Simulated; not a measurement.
# Sr on Ru(0001): change of the work function, part 4 of 4

How does one ordered layer of Sr (hcp site) change the work function of Ru(0001), and what dipole does each adsorbate carry?

Plane-wave DFT, PBE, built-in PAW.

So far, work function, upper face (eV): step 2 (the clean slab) 5.03; step 3 (the covered slab) 2.20; step 5 (the slab at 0.25 ML, atoms frozen) 2.20; step 6 (the substrate of the 0.25 ML cell alone) 5.06.

### 9. The same run with other settings: efield.ramp_width = 0.15

This step: plane-wave DFT, PBE, built-in PAW.

System of this step: Sr/Ru(0001). The cell holds 17 atoms: 16 Ru and 1 Sr. Its edges and angles: a = 5.400 Å, b = 5.400 Å, c = 27.601 Å, α = 90.0°, β = 90.0°, γ = 60.0°. Vacuum lies along c.

A run with a changed input: it repeats the earlier run at 0.25 ML with efield.ramp_width from 0.06 to 0.15; its output block differs too.

The input, input.yaml:

```yaml
crystal:
  lattice:
    - [5.4, 0.0, 0.0]
    - [2.7, 4.6765371804, 0.0]
    - [0.0, 0.0, 27.6005482272]
  atoms:
    - { symbol: Ru, position: [0.3333333333, 0.3333333333, 0.3260804795] }
    - { symbol: Ru, position: [0.0, 0.0, 0.4035572015] }
    - { symbol: Ru, position: [0.3333333333, 0.3333333333, 0.4817885489] }
    - { symbol: Ru, position: [0.0, 0.0, 0.5571338247] }
    - { symbol: Ru, position: [0.3333333333, 0.8333333333, 0.3260804795] }
    - { symbol: Ru, position: [0.0, 0.5, 0.4035572015] }
    - { symbol: Ru, position: [0.3333333333, 0.8333333333, 0.4817885489] }
    - { symbol: Ru, position: [0.0, 0.5, 0.5571338247] }
    - { symbol: Ru, position: [0.8333333333, 0.3333333333, 0.3260804795] }
    - { symbol: Ru, position: [0.5, 0.0, 0.4035572015] }
    - { symbol: Ru, position: [0.8333333333, 0.3333333333, 0.4817885489] }
    - { symbol: Ru, position: [0.5, 0.0, 0.5571338247] }
    - { symbol: Ru, position: [0.8333333333, 0.8333333333, 0.3260804795] }
    - { symbol: Ru, position: [0.5, 0.5, 0.4035572015] }
    - { symbol: Ru, position: [0.8333333333, 0.8333333333, 0.4817885489] }
    - { symbol: Ru, position: [0.5, 0.5, 0.5571338247] }
    - { symbol: Sr, position: [0.3333333333, 0.3333333333, 0.6739195205] }
kpoints:
  mp_grid: { grid: [7, 7, 1] }
hamiltonian:
  xc: pbe
scf:
  occupations: { method: fermi_dirac, width: 0.1 }
  convergence: { dr2_threshold: 1.0e-08 }
efield:
  axis: 3
  dipole_correction: true
  ramp_position: 0.97
  ramp_width: 0.15
relax:
  f_tol: 0.02
  max_steps: 60
  constraints: [{ sites: [0, 1, 4, 5, 8, 9, 12, 13] }]
output:
  bader: true
  dos: { projected: true, e_range: [-8, 4] }
  write_potential: true
  write_density: true
  volumetric_format: npy
```

Started as:

```sh
$ dft run input.yaml --threads 4 --pin off --max-ram 6144MiB --backend cpu --events-out ev --progress --plain --runs-dir out
```

Numbers of over 12 decimals in the logs are rounded to 6 here.

What it wrote:

```text
[...]
Crystal: 17 atoms, lattice volume = 697.005 Å³
Basis set: ecut = 420 eV, 13491 PW (Γ), exchange–correlation on 80×80×384 points (8 copies of the dense FFT grid, shifted against one another)
Bands: 160, of which v1, the nominal top of the filled ones, is band 133 counted from 1 (132 counted from 0)
Symmetry: 6 space group operations
[...]
k-points: 8 of 49 (time reversal used)
[...]
SCF iter   1: F=—  HF=-97596.699730 eV  |F-HF|=—  |Δ(HF+E_count)|=         —  Δρ=1.66e-2  dr2=5.76e1  ethr=1.77e-3  p=0.435 e·Å  D=1.13e-1 V/Å  ΔV_dip=-3.11 eV  dr2_dipole=3.31e1  V_vac-E_F(+/−)=1.84/4.96 eV  ⟨swp⟩=10.4  Hψ=6301  notcnv=0
[...]
SCF iter  13: F=-97596.007352 eV  HF=-97596.007352 eV  |F-HF|=3.35e-10  |Δ(HF+E_count)|=   1.44e-8  Δρ=3.26e-7  dr2=3.30e-9  ethr=3.76e-12  p=0.308 e·Å  D=8.00e-2 V/Å  ΔV_dip=-2.21 eV  dr2_dipole=9.64e-10  V_vac-E_F(+/−)=2.86/5.07 eV  ⟨swp⟩=10.4  Hψ=8563  notcnv=0
SCF 1 converged in 13 iterations: F = -97596.007352 eV  dr2 = 3.30e-9
[...]
relax step   1: F+E_penalty+E_count = -97596.00735179 eV  Δ(F+E_penalty+E_count) = +0.000e0 eV  max|allowed force component| = 1.193e0 eV/Å  Δτ_max = 0.0000 Å  (13 SCF iters, accepted)
[...]
SCF iter  11: F=-97596.250906 eV  HF=-97596.250906 eV  |F-HF|=1.31e-10  |Δ(HF+E_count)|=   4.42e-9  Δρ=4.82e-7  dr2=5.13e-9  ethr=2.35e-12  p=0.327 e·Å  D=8.50e-2 V/Å  ΔV_dip=-2.35 eV  dr2_dipole=1.13e-11  V_vac-E_F(+/−)=2.72/5.07 eV  ⟨swp⟩=9.5  Hψ=11054  notcnv=0
SCF 2 converged in 11 iterations: F = -97596.250906 eV  dr2 = 5.13e-9
[...]
relax step   2: F+E_penalty+E_count = -97596.25090599 eV  Δ(F+E_penalty+E_count) = -2.436e-1 eV  max|allowed force component| = 1.079e0 eV/Å  Δτ_max = 0.1992 Å  (11 SCF iters, accepted)
SCF iter   1: F=—  HF=-97596.467182 eV  |F-HF|=—  |Δ(HF+E_count)|=         —  Δρ=4.48e-3  dr2=9.77e-1  ethr=1.93e-3  p=0.327 e·Å  D=8.50e-2 V/Å  ΔV_dip=-2.35 eV  dr2_dipole=2.85e-2  V_vac-E_F(+/−)=2.74/5.09 eV  ⟨swp⟩=6.5  Hψ=2955  notcnv=0
[...]
SCF iter  12: F=-97596.446377 eV  HF=-97596.446377 eV  |F-HF|=2.26e-9  |Δ(HF+E_count)|=   1.69e-8  Δρ=4.36e-7  dr2=3.74e-9  ethr=3.76e-12  p=0.357 e·Å  D=9.27e-2 V/Å  ΔV_dip=-2.56 eV  dr2_dipole=3.95e-12  V_vac-E_F(+/−)=2.51/5.07 eV  ⟨swp⟩=8.9  Hψ=10053  notcnv=0
SCF 3 converged in 12 iterations: F = -97596.446377 eV  dr2 = 3.74e-9
relax step   3: F+E_penalty+E_count = -97596.44637673 eV  Δ(F+E_penalty+E_count) = -1.955e-1 eV  max|allowed force component| = 7.184e-1 eV/Å  Δτ_max = 0.1949 Å  (12 SCF iters, accepted)
[...]
relax step   4: F+E_penalty+E_count = -97596.54206261 eV  Δ(F+E_penalty+E_count) = -9.569e-2 eV  max|allowed force component| = 1.725e-1 eV/Å  Δτ_max = 0.1949 Å  (12 SCF iters, accepted)
[...]
relax step   5: F+E_penalty+E_count = -97596.54995186 eV  Δ(F+E_penalty+E_count) = -7.889e-3 eV  max|allowed force component| = 5.473e-2 eV/Å  Δτ_max = 0.0513 Å  (10 SCF iters, accepted)
SCF iter   1: F=—  HF=-97596.549239 eV  |F-HF|=—  |Δ(HF+E_count)|=         —  Δρ=2.98e-4  dr2=5.28e-3  ethr=1.83e-6  p=0.398 e·Å  D=1.03e-1 V/Å  ΔV_dip=-2.85 eV  dr2_dipole=9.66e-4  V_vac-E_F(+/−)=2.22/5.07 eV  ⟨swp⟩=3.6  Hψ=2541  notcnv=0
[...]
SCF iter   8: F=-97596.550377 eV  HF=-97596.550377 eV  |F-HF|=2.09e-8  |Δ(HF+E_count)|=   9.39e-9  Δρ=6.07e-7  dr2=4.73e-9  ethr=3.76e-12  p=0.400 e·Å  D=1.04e-1 V/Å  ΔV_dip=-2.87 eV  dr2_dipole=7.77e-10  V_vac-E_F(+/−)=2.20/5.07 eV  ⟨swp⟩=12.9  Hψ=10680  notcnv=0
SCF 6 converged in 8 iterations: F = -97596.550377 eV  dr2 = 4.73e-9
relax step   6: F+E_penalty+E_count = -97596.55037707 eV  Δ(F+E_penalty+E_count) = -4.252e-4 eV  max|allowed force component| = 8.979e-3 eV/Å  Δτ_max = 0.0088 Å  (8 SCF iters, accepted)
[...]
SCF converged after 8 iterations
Free energy (F): -97596.550377 eV
[...]
Internal energy: -97595.879264 eV  (E = F + TS)
E sigma→0 (E₀):  -97596.214821 eV
Entropy (-TS):   -0.671113 eV (-39.477 meV/atom)
Fermi energy:    5.694961 eV
Dipole field:    D = 0.103839 V/Å  (p = 0.399978 e·Å, saw-weighted, corrected)
Work function:   Φ+ = 2.2006 eV   Φ− = 5.0665 eV
[...]
--- Forces (eV/Å), atoms counted from 1 ---
  atom   1  Ru     0.00000000     0.00000000     0.54887076
  atom   2  Ru    -0.00000000     0.00000000    -0.42562246
  atom   3  Ru     0.00000000     0.00000000     0.00142930
  atom   4  Ru    -0.00000000     0.00000000    -0.00271444
  atom   5  Ru    -0.01434258     0.00828069     0.45621676
  atom   6  Ru     0.03349662    -0.01933928    -0.49570764
  atom   7  Ru     0.00056279    -0.00032493     0.00072679
  atom   8  Ru     0.00777582    -0.00448937     0.00110300
  atom   9  Ru     0.00000000    -0.01656139     0.45621676
  atom  10  Ru    -0.00000000     0.03867856    -0.49570764
  atom  11  Ru     0.00000000     0.00064985     0.00072679
  atom  12  Ru     0.00000000     0.00897874     0.00110300
  atom  13  Ru     0.01434258     0.00828069     0.45621676
  atom  14  Ru    -0.03349662    -0.01933928    -0.49570764
  atom  15  Ru    -0.00056279    -0.00032493     0.00072679
  atom  16  Ru    -0.00777582    -0.00448937     0.00110300
  atom  17  Sr    -0.00000000    -0.00000000    -0.00897811
  max |Σ_I F_I| component: 1.79e-6 eV/Å
--- Band table (eV; the first three rows and the last of 8) ---
  k-point 0: bands = [... 129 lower, 5.8643, 5.9707, 6.4961, 6.4961, 6.6161, 6.6871, 6.6871, 6.7218, ... 23 higher]
  k-point 1: bands = [... 129 lower, 5.8282, 5.8454, 6.1175, 6.3487, 6.3721, 6.4203, 6.4813, 6.5985, ... 23 higher]
  k-point 2: bands = [... 129 lower, 5.5176, 5.5811, 5.6865, 5.7309, 5.8430, 6.0129, 6.0361, 6.1547, ... 23 higher]
  k-point 7: bands = [... 129 lower, 5.1267, 5.2008, 5.2878, 5.3635, 5.4534, 5.4968, 5.9031, 6.0327, ... 23 higher]
--- Relaxed structure (6 steps of the walk, 6 accepted, 0 SCFs on fresh bases) ---
  F+E_penalty+E_count = -97596.55037707 eV   max|allowed force component| = 8.979e-3 eV/Å
  atoms:
    - { symbol: Ru, position: [0.333333, 0.333333, 0.326080] }
    - { symbol: Ru, position: [1.632680918509386e-17, 1.632680918509386e-17, 0.403557] }
    - { symbol: Ru, position: [0.333333, 0.333333, 0.482111] }
    - { symbol: Ru, position: [1.7238519141530796e-17, 1.632680918509386e-17, 0.558740] }
    - { symbol: Ru, position: [0.333333, 0.833333, 0.326080] }
    - { symbol: Ru, position: [0.0, 0.5, 0.403557] }
    - { symbol: Ru, position: [0.331511, 0.834244, 0.481357] }
    - { symbol: Ru, position: [-0.00891784, 0.504459, 0.557345] }
    - { symbol: Ru, position: [0.833333, 0.333333, 0.326080] }
    - { symbol: Ru, position: [0.5, 1.632680918509386e-17, 0.403557] }
    - { symbol: Ru, position: [0.834244, 0.331511, 0.481357] }
    - { symbol: Ru, position: [0.504459, -0.00891784, 0.557345] }
    - { symbol: Ru, position: [0.833333, 0.833333, 0.326080] }
    - { symbol: Ru, position: [0.5, 0.5, 0.403557] }
    - { symbol: Ru, position: [0.834244, 0.834244, 0.481357] }
    - { symbol: Ru, position: [0.504459, 0.504459, 0.557345] }
    - { symbol: Sr, position: [0.333333, 0.333333, 0.650397] }
--- Bader charges: 17 sites ---
  site symbol  charge [e]  shift [e]
     0     Ru     -0.0522     0.0000
     1     Ru      0.0527     0.0000
     2     Ru      0.0345     0.0000
     3     Ru     -0.2291     0.0000
     4     Ru     -0.0531     0.0000
     5     Ru      0.0494     0.0000
     6     Ru      0.0459     0.0000
     7     Ru     -0.3088     0.0000
     8     Ru     -0.0531     0.0000
     9     Ru      0.0495     0.0000
    10     Ru      0.0459     0.0000
    11     Ru     -0.3087     0.0000
    12     Ru     -0.0531     0.0000
    13     Ru      0.0494     0.0000
    14     Ru      0.0459     0.0000
    15     Ru     -0.3087     0.0000
    16     Sr      0.9936     0.0000
  estimated error of the sums over rays = 5.4e-4 e
```

It took 3.5 min on 4 threads of Arm Neoverse V2, shared host; peak memory 2.8 GiB.

Step by step:

```tsv
step	energy less that of the first step (eV)	largest force component (eV/Å)
1	0.0000	1.1933
2	-0.2436	1.0788
3	-0.4390	0.7184
4	-0.5347	0.1725
5	-0.5426	0.0547
6	-0.5430	0.0090
```

The run keeps the 6 symmetry operations that it works with, so distortions that break them were not tested.

The atoms that moved most (Å):

```tsv
atom	dx	dy	dz	length
Sr17	0.000	0.000	-0.649	0.649
Ru4	0.000	0.000	0.044	0.044
Ru8	-0.036	0.021	0.006	0.042
Ru12	0.000	-0.042	0.006	0.042
Ru16	0.036	0.021	0.006	0.042
Ru11	0.000	-0.009	-0.012	0.015
Ru15	0.007	0.004	-0.012	0.015
Ru7	-0.007	0.004	-0.012	0.015
```

The relaxed structure:

```
Ru Sr
1.0
     5.40000    0.00000    0.00000
     2.70000    4.67654    0.00000
     0.00000    0.00000   27.60055
Ru Sr
16 1
Cartesian
  2.7000 1.5588 9.0000
  0.0000 0.0000 11.1384
  2.7000 1.5588 13.3065
  0.0000 0.0000 15.4215
  4.0500 3.8971 9.0000
  1.3500 2.3383 11.1384
  4.0426 3.9014 13.2857
  1.3139 2.3591 15.3830
  5.4000 1.5588 9.0000
  2.7000 0.0000 11.1384
  5.4000 1.5503 13.2857
  2.7000 -0.0417 15.3830
  6.7500 3.8971 9.0000
  4.0500 2.3383 11.1384
  6.7574 3.9014 13.2857
  4.0861 2.3591 15.3830
  2.7000 1.5588 17.9513
```

This step gave:

```yaml
energy_at_zero_smearing: -97596.2148 eV
work_function_upper_face: 2.201 eV
work_function_lower_face: 5.067 eV
dipole_along_the_normal: 0.4000 e·Å
step_between_the_vacuum_levels: -2.866 eV
```

The density of states has structure finer than the step of the table below, so its rows give means over 0.5 eV, whole bins alone (the curve runs from -8 to 1.98 eV). Peaks (eV: height): -4.09: 47.4, -2.89: 39.3, -2.65: 37.0, -2.08: 44.1, -1.98: 49.1, -1.47: 40.1, 1.05: 38.6.

The density of states by energy, zero at the Fermi level; means over each step:

```tsv
energy (eV)	density of states (states/eV a cell)
-7.5	0.359
-7.0	0.900
-6.5	1.16
-6.0	8.40
-5.5	19.6
-5.0	18.2
-4.5	21.5
-4.0	20.5
-3.5	13.8
-3.0	23.4
-2.5	24.5
-2.0	32.0
-1.5	26.9
-1.0	16.9
-0.5	19.0
0.0	20.0
0.5	20.3
1.0	26.3
1.5	25.9
```

Projected DOS per atom over height of the atomic layer and energy from the Fermi level. Layers: Ru4 Ru4 Ru4 Ru4 Sr from below.

Values in states/eV, 22 rows by 5 columns, each cell a mean:
```
0.78 0.87 0.93 0.89 0.23
1.44 1.98 2.02 1.25 0.16
1.57 1.38 1.27 1.32 0.54
1.34 1.06 1.00 1.26 0.53
1.53 0.88 0.89 1.40 0.48
1.51 0.86 0.87 1.36 0.26
1.27 0.72 0.73 1.10 0.41
1.84 1.37 1.35 1.73 0.32
2.36 1.54 1.58 2.26 0.36
1.68 1.25 1.33 1.92 0.18
1.63 1.65 1.57 1.84 0.17
0.91 1.04 1.02 1.01 0.05
1.07 1.06 1.02 1.03 0.02
1.20 1.52 1.41 1.26 0.01
1.39 1.28 1.18 1.37 0.02
0.85 1.49 1.54 1.00 0.02
0.57 1.79 1.88 0.73 0.02
0.21 0.92 1.03 0.31 0.01
0.03 0.13 0.13 0.04 0.00
0.02 0.09 0.10 0.03 0.00
0.01 0.07 0.07 0.02 0.00
0.00 0.00 0.00 0.00 0.00
```
Columns: height of the atomic layer (Å) from 9 to 18.0 (not evenly spaced); rows upwards: energy from the Fermi level (eV) from -7.96 to 1.95.

```tsv
quantity	this run	earlier run	difference
work function, upper face (eV)	2.201	2.200	2.2e-4
work function, lower face (eV)	5.067	5.067	-1.5e-4
dipole along the normal (e·Å)	0.4000	0.4000	-3.4e-5
```

Nothing in the table moves by 0.01 in its unit (for the dipole 0.5 % and 5e-5 e·Å).

### 10. The same run with other settings: efield.ramp_width = 0.15 and efield.amplitude = 0.02

System of this step: Ru(0001). The cell holds 4 atoms: 4 Ru. Cell: a = 2.700 Å, b = 2.700 Å, c = 24.415 Å, α = 90.0°, β = 90.0°, γ = 60.0°. Vacuum lies along c.

Another changed input: it repeats the earlier run at 0 ML with efield.ramp_width from 0.06 to 0.15 and efield.amplitude to 0.02.

The input, input.yaml:

```yaml
crystal:
  lattice:
    - [2.7, 0.0, 0.0]
    - [1.35, 2.3382685902, 0.0]
    - [0.0, 0.0, 24.4152]
  atoms:
    - { symbol: Ru, position: [0.6666666667, 0.6666666667, 0.3686228251] }
    - { symbol: Ru, position: [0.0, 0.0, 0.4562076084] }
    - { symbol: Ru, position: [0.6666666667, 0.6666666667, 0.5437923916] }
    - { symbol: Ru, position: [0.0, 0.0, 0.6313771749] }
kpoints:
  mp_grid: { grid: [13, 13, 1] }
hamiltonian:
  xc: pbe
scf:
  occupations: { method: fermi_dirac, width: 0.1 }
  convergence: { dr2_threshold: 1.0e-08 }
efield:
  axis: 3
  dipole_correction: true
  ramp_position: 0.97
  ramp_width: 0.15
  amplitude: 0.02
relax:
  f_tol: 0.02
  max_steps: 60
  constraints: [{ sites: [0, 1] }]
output:
  write_potential: true
  write_density: true
  volumetric_format: npy
```

What it wrote:

```text
[...]
Crystal: 4 atoms, lattice volume = 154.141 Å³
Basis set: ecut = 420 eV, 3063 PW (Γ), exchange–correlation on 40×40×360 points (8 copies of the dense FFT grid, shifted against one another)
Bands: 39, of which v1, the nominal top of the filled ones, is band 32 counted from 1 (31 counted from 0)
Symmetry: 6 space group operations
k-points: 21 of 169 (time reversal used)
[...]
SCF iter   1: F=—  HF=-23515.280257 eV  |F-HF|=—  |Δ(HF+E_count)|=         —  Δρ=6.96e-2  dr2=1.06e1  ethr=3.10e-3  p=0.007 e·Å  D=7.90e-3 V/Å  ΔV_dip=-0.19 eV  dr2_dipole=6.29e-5  V_vac-E_F(+/−)=6.00/5.80 eV  ⟨swp⟩=7.7  Hψ=3572  notcnv=0
[...]
SCF iter  11: F=-23512.716635 eV  HF=-23512.716635 eV  |F-HF|=3.33e-9  |Δ(HF+E_count)|=   2.08e-9  Δρ=9.83e-7  dr2=2.99e-9  ethr=1.56e-11  p=0.007 e·Å  D=8.21e-3 V/Å  ΔV_dip=-0.20 eV  dr2_dipole=7.11e-13  V_vac-E_F(+/−)=5.19/4.99 eV  ⟨swp⟩=10.3  Hψ=5881  notcnv=0
SCF 1 converged in 11 iterations: F = -23512.716635 eV  dr2 = 2.99e-9
[...]
relax step   1: F+E_penalty+E_count = -23512.71663500 eV  Δ(F+E_penalty+E_count) = +0.000e0 eV  max|allowed force component| = 5.691e-1 eV/Å  Δτ_max = 0.0000 Å  (11 SCF iters, accepted)
[...]
SCF iter   9: F=-23512.729089 eV  HF=-23512.729089 eV  |F-HF|=8.31e-9  |Δ(HF+E_count)|=   7.08e-8  Δρ=1.09e-6  dr2=3.43e-9  ethr=1.56e-11  p=0.008 e·Å  D=9.97e-3 V/Å  ΔV_dip=-0.24 eV  dr2_dipole=3.17e-10  V_vac-E_F(+/−)=5.13/4.97 eV  ⟨swp⟩=10.7  Hψ=6246  notcnv=0
SCF 2 converged in 9 iterations: F = -23512.729089 eV  dr2 = 3.43e-9
relax step   2: F+E_penalty+E_count = -23512.72908863 eV  Δ(F+E_penalty+E_count) = -1.245e-2 eV  max|allowed force component| = 2.632e-1 eV/Å  Δτ_max = 0.0691 Å  (9 SCF iters, accepted)
SCF iter   1: F=—  HF=-23512.733630 eV  |F-HF|=—  |Δ(HF+E_count)|=         —  Δρ=2.32e-3  dr2=4.67e-2  ethr=6.07e-4  p=0.008 e·Å  D=9.97e-3 V/Å  ΔV_dip=-0.24 eV  dr2_dipole=1.26e-2  V_vac-E_F(+/−)=5.13/4.98 eV  ⟨swp⟩=2.4  Hψ=1350  notcnv=0
[...]
SCF iter   8: F=-23512.732421 eV  HF=-23512.732421 eV  |F-HF|=8.41e-9  |Δ(HF+E_count)|=   4.31e-8  Δρ=1.46e-6  dr2=7.78e-9  ethr=1.56e-11  p=0.008 e·Å  D=9.46e-3 V/Å  ΔV_dip=-0.23 eV  dr2_dipole=1.52e-10  V_vac-E_F(+/−)=5.15/4.98 eV  ⟨swp⟩=11.0  Hψ=6413  notcnv=0
SCF 3 converged in 8 iterations: F = -23512.732421 eV  dr2 = 7.78e-9
relax step   3: F+E_penalty+E_count = -23512.73242117 eV  Δ(F+E_penalty+E_count) = -3.333e-3 eV  max|allowed force component| = 1.604e-2 eV/Å  Δτ_max = 0.0311 Å  (8 SCF iters, accepted)
[...]
SCF converged after 8 iterations
Free energy (F): -23512.732421 eV
[...]
Internal energy: -23512.571487 eV  (E = F + TS)
E sigma→0 (E₀):  -23512.651954 eV
Entropy (-TS):   -0.160934 eV (-40.234 meV/atom)
Fermi energy:    5.070978 eV
Dipole field:    D = 0.009475 V/Å  (p = 0.008071 e·Å, saw-weighted, corrected)
Work function:   not extracted (applied field tilts the vacuum); planar V_es + V_field profile in the machine report
[...]
--- Forces (eV/Å), atoms counted from 1 ---
  atom   1  Ru     0.00000000     0.00000000     0.52132695
  atom   2  Ru    -0.00000000     0.00000000    -0.50651464
  atom   3  Ru    -0.00000000    -0.00000000    -0.01604217
  atom   4  Ru    -0.00000000    -0.00000000     0.00122330
  max |Σ_I F_I| component: 6.57e-6 eV/Å
--- Band table (eV; the first three rows and the last of 21) ---
  k-point 0: bands = [... 28 lower, 3.0931, 3.0931, 3.2957, 4.2550, 4.2550, 5.1602, 5.2307, 5.2307, ... 3 higher]
  k-point 1: bands = [... 28 lower, 3.0954, 3.2358, 3.3591, 4.1107, 4.2025, 4.7321, 5.0101, 5.1799, ... 3 higher]
  k-point 2: bands = [... 28 lower, 3.2323, 3.4114, 3.6511, 3.6794, 4.1284, 4.2534, 4.7879, 5.0892, ... 3 higher]
  k-point 20: bands = [... 28 lower, 3.1645, 3.8242, 4.4560, 5.6298, 5.6622, 5.8396, 6.2310, 6.4140, ... 3 higher]
--- Relaxed structure (3 steps of the walk, 3 accepted, 0 SCFs on fresh bases) ---
  F+E_penalty+E_count = -23512.73242117 eV   max|allowed force component| = 1.604e-2 eV/Å
  atoms:
    - { symbol: Ru, position: [0.666667, 0.666667, 0.3686228251] }
    - { symbol: Ru, position: [0.0, 0.0, 0.456208] }
    - { symbol: Ru, position: [0.666667, 0.666667, 0.544646] }
    - { symbol: Ru, position: [-1.5638172586363e-18, 0, 0.629819] }
```

Wall time 9.2 s (4 threads); peak memory 0.47 GiB.

Relaxation path:

```tsv
step	energy less that of the first step (eV)	largest force component (eV/Å)
1	0.0000	0.5691
2	-0.0125	0.2632
3	-0.0158	0.0160
```

The run keeps the 6 symmetry operations that it works with, so distortions that break them were not tested.

The atoms that moved most (Å):

```tsv
atom	dx	dy	dz	length
Ru4	0.000	0.000	-0.038	0.038
Ru3	0.000	0.000	0.021	0.021
```

Final coordinates:

```cif
data_structure
_symmetry_space_group_name_H-M 'P 1'
_symmetry_Int_Tables_number 1
_cell_length_a 2.7000
_cell_length_b 2.7000
_cell_length_c 24.4152
_cell_angle_alpha 90.000
_cell_angle_beta 90.000
_cell_angle_gamma 60.000
_cell_volume 154.14
loop_
_atom_site_label
_atom_site_type_symbol
_atom_site_fract_x
_atom_site_fract_y
_atom_site_fract_z
_atom_site_occupancy
Ru1 Ru 0.66667 0.66667 0.36862 1
Ru2 Ru 0.00000 0.00000 0.45621 1
Ru3 Ru 0.66667 0.66667 0.54465 1
Ru4 Ru 0.00000 0.00000 0.62982 1
```

This step gave:

```yaml
energy_at_zero_smearing: -23512.6520 eV
dipole_along_the_normal: 0.008071 e·Å
```

```tsv
quantity	this run	earlier run	difference
dipole along the normal (e·Å)	0.008071	0.001092	0.0070
```

The applied field differs between the two, so the dipoles differ in any case.

### 11. Summary of results

```
work function of the clean face                                                           : 5.03 eV
work function at 0.25 ML                                                                  : 2.20 eV
dipole per adsorbate at 0.25 ML, positive end outwards                                    : 1.90 D
step of the potential from the moved charge at 0.25 ML, upper less lower side, atoms held : -2.84 eV
```

Sr lowers the work function of Ru(0001) at the lowest coverage, by 2.83 eV: the adsorbate layer has its positive end outwards. One coverage alone was completed, so no trend follows. The slab has 4 layers, at the tabulated experimental lattice constant, one starting site was run, and quantum-size effects of a slab this thin can reach one or two tenths of an eV.

[Logs are printed without paths, hosts, clocks, repeated set-up lines and the standing remarks that a program may print on its own settings, such as how far it seeks lower states.]

[Hosts, paths, dates, database ids (printed as entryN), source tags and the programs' standing remarks are cut or masked in the printed files.]

[Maps of the electrostatic potential energy from the program leave out the sawtooth potential of an applied field or a dipole correction, so their vacuum need not be flat; planar profiles and work functions include it.]

[The density of states shown here was stored with 400 of the rows of the run's finer table, so its peaks can read low, often by over a quarter, or be missed, and its means over a window can be off by a tenth or more.]
